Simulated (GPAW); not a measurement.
# TlBr (honeycomb monolayer): G0W0 with GPAW, start to end

How does a plane-wave GW calculation on TlBr (honeycomb monolayer) run from the first input to the gap?

Program: GPAW 26.7.0. Level of theory: PBE and many-body steps on it, plane waves. Results are calculated unless marked as measured.

## 1. The starting structure

The cell holds 2 atoms: 1 Tl and 1 Br. Cell: a = 4.122 Å, b = 4.122 Å, c = 11.400 Å, α = 90.0°, β = 90.0°, γ = 120.0°. Vacuum lies along c.

The start is a generated structure, not a measured one. Spin-orbit coupling is left out unless a step names it.

## 2. Relaxation

This step: GPAW 26.7.0; DFT, PBE, plane waves, PAW.

A relaxation at this level of theory: leftover forces would pass straight into the levels.

The input, run.py:

```python
import json
import numpy as np
from gpaw.mpi import world
from ase import Atoms
from ase.constraints import FixSymmetry
from ase.filters import FrechetCellFilter
from ase.optimize import BFGS
from gpaw import GPAW, PW, FermiDirac

atoms = Atoms(['Tl', 'Br'],
    cell=[[4.1221292983, 0.0000000000, 0.0000000000],
      [-2.0610646491, 3.5698686900, 0.0000000000],
      [0.0000000000, 0.0000000000, 11.4000000000]],
    scaled_positions=[[0.3333333333, 0.6666666667, 0.4824561404],
      [0.6666666667, 0.3333333333, 0.5175438596]],
    pbc=(True, True, False))
atoms.set_constraint(FixSymmetry(atoms))
atoms.calc = GPAW(mode=PW(550),
    xc='PBE',
    kpts={'size': (9, 9, 1), 'gamma': True},
    occupations=FermiDirac(0.02),
    convergence={'density': 1e-5},
    txt='relax.txt')
steps = []
opt = BFGS(FrechetCellFilter(atoms, mask=[1, 1, 0, 0, 0, 1]), logfile='bfgs.log')
opt.attach(lambda: steps.append([atoms.get_potential_energy(), atoms.cell[:], atoms.positions.copy(), atoms.get_forces()]))
converged = opt.run(fmax=0.03, steps=50)
res = {'converged': bool(converged), 'steps': steps, 'cell': atoms.cell[:], 'frac': atoms.get_scaled_positions()}

if world.rank == 0:
    with open('result.json', 'w') as f:
        json.dump(res, f, default=lambda x: x.tolist())
```

Started as:

```sh
$ mpirun -n 4 gpaw python run.py
```

Numbers of over 12 decimals in the logs are rounded to 6 here.

What it wrote:

```text
Step     Time          Energy          fmax
BFGS:    0        -1.414958       10.007758
BFGS:    1        -3.837230        5.358864
BFGS:    2        -5.169468        1.959814
BFGS:    3        -5.462696        0.716326
BFGS:    4        -5.522438        0.178223
BFGS:    5        -5.527887        0.040899
BFGS:    6        -5.528125        0.029608
```

Run time: 55 s. Hardware: 4 MPI ranks of Arm Neoverse V1, shared host; peak memory 1.2 GiB.

The steps of the relaxation:

```
step  energy less that of the first step (eV)  largest force (eV/Å)
   1                                   0.0000                3.4716
   2                                  -2.4223                1.9794
   3                                  -3.7545                0.7785
   4                                  -4.0477                0.3114
   5                                  -4.1075                0.1035
   6                                  -4.1129                0.0409
   7                                  -4.1132                0.0296
```

The atoms that moved most (Å):

```
atom     dx     dy      dz  length
 Tl1  0.000  0.000  -0.180   0.180
 Br2  0.000  0.000   0.180   0.180
```

The relaxed structure:

```xyz
2
Lattice="5.2558 0.0000 0.0000 -2.6279 4.5517 0.0000 0.0000 0.0000 11.4000" Properties=species:S:1:pos:R:3
Tl    0.0000    3.0344    5.3196
Br    2.6279    1.5172    6.0805
```

## 3. Ground state

The ground-state density comes first.

The input, run.py:

```python
import json
import numpy as np
from gpaw.mpi import world
from ase import Atoms
from gpaw import GPAW, PW, FermiDirac

atoms = Atoms(['Tl', 'Br'],
    cell=[[5.2558094831, 0.0000000000, 0.0000000000],
      [-2.6279047416, 4.5516645298, 0.0000000000],
      [0.0000000000, 0.0000000000, 11.4000000000]],
    scaled_positions=[[0.3333333333, 0.6666666667, 0.4666287700],
      [0.6666666667, 0.3333333333, 0.5333732747]],
    pbc=(True, True, False))
calc = GPAW(mode=PW(450),
    xc='PBE',
    kpts={'size': (6, 6, 1), 'gamma': True},
    occupations=FermiDirac(0.001),
    nbands=-7,
    convergence={'density': 1e-6, 'bands': -3},
    maxiter=100,
    txt='gs.txt')
atoms.calc = calc
res = {'energy': atoms.get_potential_energy()}
kpts = calc.get_ibz_k_points()
res['kpts'] = kpts
res['eigenvalues'] = [calc.get_eigenvalues(kpt=k) for k in range(len(kpts))]
res['n_electrons'] = calc.get_number_of_electrons()
calc.write('gs.gpw')

if world.rank == 0:
    with open('result.json', 'w') as f:
        json.dump(res, f, default=lambda x: x.tolist())
```

Started as:

```sh
$ mpirun -n 4 gpaw python run.py
```

What it wrote:

```text
__  _  _
 | _ |_)|_||  |
 |__||  | ||/\| - 26.7.0

Input parameters:
  mode=PW(ecut=450.000000),
  convergence={'density': 1e-06, 'bands': -3},
  kpts=MonkhorstPack(size=(6, 6, 1), gamma=True),
  maxiter=100,
  nbands=-7,
  occupations=Occupations(name='fermi-dirac', width=0.001, fixmagmom=False),
  xc=XC(name='PBE')
  [... matrices ...]
Diagonalizing LCAO Hamiltonian
Converting LCAO to pw mode

             Br
        Tl

Atoms  # Å, Bohr magnetons
|   | symbol |         x |        y |        z |    initial magnetic moments |
| 0 |     Tl | -0.000000 | 3.034443 | 5.319568 | ( 0.0000,  0.0000,  0.0000) |
| 1 |     Br |  2.627905 | 1.517222 | 6.080455 | ( 0.0000,  0.0000,  0.0000) |

Unit cell  # Å
| periodic |         x |        y |         z |   lengths |     angles |
|      yes |  5.255809 | 0.000000 |  0.000000 |  5.255809 |  90.000000 |
|      yes | -2.627905 | 4.551665 |  0.000000 |  5.255809 |  90.000000 |
|       no |  0.000000 | 0.000000 | 11.400000 | 11.400000 | 120.000000 |

Number of symmetries: 6
Symmetry operations  # r_c * U_cc + t_c -> r_c
|   | kind |            matrix            |
| 0 |  σ   |  1, 1, 0,  0,-1, 0,  0, 0, 1 |
| 1 |  E   |  1, 0, 0,  0, 1, 0,  0, 0, 1 |
| 2 |  C3  |  0, 1, 0, -1,-1, 0,  0, 0, 1 |
| 3 |  σ   |  0,-1, 0, -1, 0, 0,  0, 0, 1 |
| 4 |  σ   | -1, 0, 0,  1, 1, 0,  0, 0, 1 |
| 5 |  C3  | -1,-1, 0,  1, 0, 0,  0, 0, 1 |

BZ-sampling:
  Number of BZ points: 36
  Number of IBZ points: 7

  Monkhorst-Pack size: [6, 6, 1]
  Monkhorst-Pack shift: [0.083333, 0.083333, 0.0]

K-points  # in reciprocal-cell coordinates
|   |                                coordinates |     weight |
| 0 | (  0.00000000,   0.00000000,   0.00000000) | 0.02777778 |
| 1 | (  0.16666667,   0.00000000,   0.00000000) | 0.16666667 |
| 2 | (  0.33333333,  -0.16666667,   0.00000000) | 0.16666667 |
| 3 | (  0.33333333,   0.00000000,   0.00000000) | 0.16666667 |
| 4 | (  0.33333333,   0.33333333,   0.00000000) | 0.05555556 |
| 5 | (  0.50000000,   0.33333333,   0.00000000) | 0.33333333 |
| 6 | (  0.50000000,   0.50000000,   0.00000000) | 0.08333333 |

Plane wave coefficients: 5926
Cutoff: 450.000000 eV

Spin-components: 1 (collinear spins)
Bands:           17
Projectors:      11
Spin-degeneracy: 2
Datatype:        complex128

  Storage: CPU
  Wave functions: 11_212_656 bytes (2_803_164 per core)
  Projectors: 14_510_496 bytes (3_627_624 per core)
  [... matrices ...]
Parallelization:
  kpt:    4
  domain: 1
  band:   1

Density:
  Valence electrons: 20.0
  Components: 1
  Grid points: [27 27 56]
  Charge: 0.0  # |e|

Potential:
  Grid points: [27 27 56]

species:
  Tl:
    name:    Thallium
    Z:       81.0
    valence: 13
    core:    68
    charge:  0.0  # [|e|]
    compensation charges:
      type: gauss
      rc: 0.38  # [Å]
      lmax: 2
    cutoffs:
      filter: 2.11  # [Å]
      core: 2.55  # [Å]
    projectors
    | kind |    occ | energy [eV] | rcut [Å] |
    |   6s |  2.000 |      -9.493 |    1.212 |
    |   6p |  1.000 |      -2.379 |    1.270 |
    |   5d | 10.000 |     -15.517 |    1.191 |
    |    s |        |      17.718 |    1.212 |
    |    p |        |      24.832 |    1.270 |
    |    d |        |      11.695 |    1.191 |

    Using partial waves for Tl as LCAO basis

  Br:
    name:    Bromine
    Z:       35.0
    valence: 7
    core:    28
    charge:  0.0  # [|e|]
    compensation charges:
      type: gauss
      rc: 0.35  # [Å]
      lmax: 2
    cutoffs:
      filter: 1.98  # [Å]
      core: 2.38  # [Å]
    projectors
    | kind |    occ | energy [eV] | rcut [Å] |
    |   4s |  2.000 |     -20.121 |    1.111 |
    |   4p |  5.000 |      -7.861 |    1.111 |
    |    s |        |       7.091 |    1.111 |
    |    p |        |      19.351 |    1.111 |
    |    d |        |       0.000 |    1.111 |

    Using partial waves for Br as LCAO basis

Reference energy: -620947.228001  # eV

eigensolver:
  PPCG
  Converge bands: -3
  niter=2

density mixing:
  MSR1-Mixer
  Pratt-step length: 0.05
  Maximum mixing coefficient: 0.75
  Old densities: 10
  SVD Regularization: 0.005
  Good broyden scale: 1.0
  Trust region scale: 1.0
  Backstep threshold: 4.0
  History deletion threshold: 6.0
  Fourier metric: weight=20.0, sigma=0.015

occupation numbers:
  Fermi-Dirac:
    width: 0.0010  # eV

poisson solver:
  ecut: 3600.000000  # eV

xc functional:
  name: PBE with 2 nearest neighbor stencil

Initialization done in: 0.864 s

convergence criteria:
- Maximum integral of absolute [dens]ity change: 1e-06 electrons / valence electron
- Maximum [total energy] change in last 3 cyles: 0.0005 eV / valence electron
- Maximum integral of absolute [eigenst]ate change: 4e-08 eV^2 / valence electron
maximum number of iterations: 100

SCF iterations
|iter     |     time |      energy | eigst |  dens |
|iter:   1|  |   -5.889302 | +1.22 |       |
|iter:   2|  |   -5.804466 | +0.12 | -1.25 |
|iter:   3|  |   -5.493211 | -0.78 | -1.29 |
|iter:   4|  |   -5.491504 | -2.33 | -1.81 |
|iter:   5|  |   -5.491774c| -3.41 | -2.21 |
|iter:   6|  |   -5.491762c| -4.41 | -2.86 |
|iter:   7|  |   -5.491777c| -5.58 | -3.20 |
|iter:   8|  |   -5.491777c| -6.66 | -4.06 |
|iter:   9|  |   -5.491777c| -7.80c| -4.47 |
|iter:  10|  |   -5.491777c| -8.03c| -5.03 |
|iter:  11|  |   -5.491777c| -8.52c| -5.84 |
|iter:  12|  |   -5.491777c| -8.83c| -6.38c|

Converged in 12 steps
SCF loop duration: 4.717 s (0.393 s/step)
Energy contributions relative to reference atoms: (reference = -620947.228001)
  [... matrices ...]
Energy contributions:
  Kinetic:          11.948813
  Coulomb:         -12.797124
  Zero:              0.060380
  External:          0.000000
  Xc:               -4.703847
  Entropy:          -0.000000
  Spinorbit:         0.000000
  ----------------------------
  Free energy:      -5.491777
  Extrapolated:     -5.491777

dipole moment: (-1.481717, 0.855468, -0.245944)  # |e|*Ang

Fermi level: -2.179
Eigenvalues  # (at kpt = [0.000, 0.000, 0.000])
| band index |      eig [eV] | occ [0-2] |
|          0 |       -16.635 |     2.000 |
|        ... |               |           |
|          2 |       -13.532 |     2.000 |
|          3 |       -13.532 |     2.000 |
|          4 |       -13.479 |     2.000 |
|          5 |       -13.479 |     2.000 |
|          6 |        -7.402 |     2.000 |
|          7 |        -4.808 |     2.000 |
|          8 |        -4.808 |     2.000 |
|          9 |        -4.432 |     2.000 |
|         10 |        -0.334 |     0.000 |
|         11 |         1.062 |     0.000 |
|         12 |         1.062 |     0.000 |
|         13 |         1.466 |     0.000 |
|         14 |         3.166 |     0.000 |
|         15 |         3.419 |     0.000 |
|         16 |         5.038 |     0.000 |

Gap: 3.271 eV
Transition (v -> c):
  (s=0, k=4, n=9, [0.33, 0.33, 0.00]) -> (s=0, k=0, n=10, [0.00, 0.00, 0.00])
Direct/indirect transitions are different
Direct gap: 3.536 eV
Transition at: (s=0, k=6, n=9, [0.50, 0.50, 0.00])
vacuum-level: 1.963  # V
# Writing to gs.gpw (mode='')
  [... matrices ...]
```

Run time: 7.2 s. Hardware: 4 MPI ranks; peak memory 0.82 GiB; 29 s of CPU time.

Numbers from this step:

| Quantity | Value |
| --- | --- |
| total energy | -5.492 eV |
| gap | 3.271 eV |
| k of the valence top | 0.3333, 0.3333, 0 |
| k of the conduction bottom | 0, 0, 0 |
| least direct gap | 3.536 eV |

The gap is indirect, with the least direct gap 0.27 eV higher.

## 4. Empty states on the mesh, 6×6×1 mesh, 453 bands

The sums over transitions need many empty states on a uniform mesh; this step solves for them.

The input, run.py:

```python
import json
import numpy as np
from gpaw.mpi import world
from gpaw import GPAW

calc = GPAW('gs.gpw').fixed_density(kpts={'size': (6, 6, 1), 'gamma': True},
    parallel={'domain': 1, 'band': 1},
    txt='nscf.txt')
calc.diagonalize_full_hamiltonian(nbands=453)
calc.write('full.gpw', mode='all')
res = {}
kpts = calc.get_ibz_k_points()
res['kpts'] = kpts
res['eigenvalues'] = [calc.get_eigenvalues(kpt=k) for k in range(len(kpts))]
res['n_electrons'] = calc.get_number_of_electrons()

if world.rank == 0:
    with open('result.json', 'w') as f:
        json.dump(res, f, default=lambda x: x.tolist())
```

Started as:

```sh
$ mpirun -n 4 gpaw python run.py
```

What it wrote:

```text
Diagonalizing LCAO Hamiltonian
Converting LCAO to pw mode
convergence criteria:
- Maximum integral of absolute [eigenst]ate change: 4e-08 eV^2 / valence electron
maximum number of iterations: 100

SCF iterations
|iter     |     time |      energy | eigst |  dens |
|iter:   1|  |             | +1.21 |       |
|iter:   2|  |             | +0.22 |       |
|iter:   3|  |             | -0.87 |       |
[...]
|iter:   9|  |             | -6.63 |       |
|iter:  10|  |             | -7.31 |       |
|iter:  11|  |             | -8.13c|       |
SCF steps: 11
  __  _  _
 | _ |_)|_||  |
 |__||  | ||/\| - 26.7.0

Input parameters:
  mode=PW(ecut=450.000000),
  convergence={'density': 1e-06, 'bands': -3},
  gpts=array([27, 27, 56]),
  kpts=MonkhorstPack(size=(6, 6, 1), gamma=True),
  maxiter=100,
  nbands=17,
  occupations=Occupations(name='fermi-dirac', width=0.001, fixmagmom=False),
  parallel={'domain': 1, 'band': 1},
  xc=XC(name='PBE')
Matrix size: 5889x5889
# Writing to full.gpw (mode='all')
  [... matrices ...]

timing:  # [seconds]
  Total: 380.997  # ━━━━━━━━━━━━━━━━━━━━━━━━━━━━━━━━━━━━━━━━━━━━━━━━━━━━━━━━━
```

It took 6.4 min on 4 MPI ranks; peak memory 11 GiB; 26 min of CPU time.

This step gave:

```
gap                                                           : 3.271 eV
k of the valence top                                          : 0.3333, 0.3333, 0
k of the conduction bottom                                    : 0, 0, 0
least direct gap                                              : 3.536 eV
k points computed                                             : 7
lowest point of the top converged band, above the valence top : 80.9852 eV
```

On this mesh the gap is 3.271 eV.

(Part 1 of 2 ends here.)

[Paths, hosts, dates, memory and timing lines, banners, echoed tables and standing remarks are left out of the program output.]

[Logs are printed without paths, hosts, clocks, repeated set-up lines and the standing remarks that a program may print on its own settings, such as how far it seeks lower states.]

[Runs of the session that timed out or met a known fault of the program may be left out.]

[Hosts, paths, dates, database ids (printed as entryN), source tags and the programs' standing remarks are cut or masked in the printed files.]
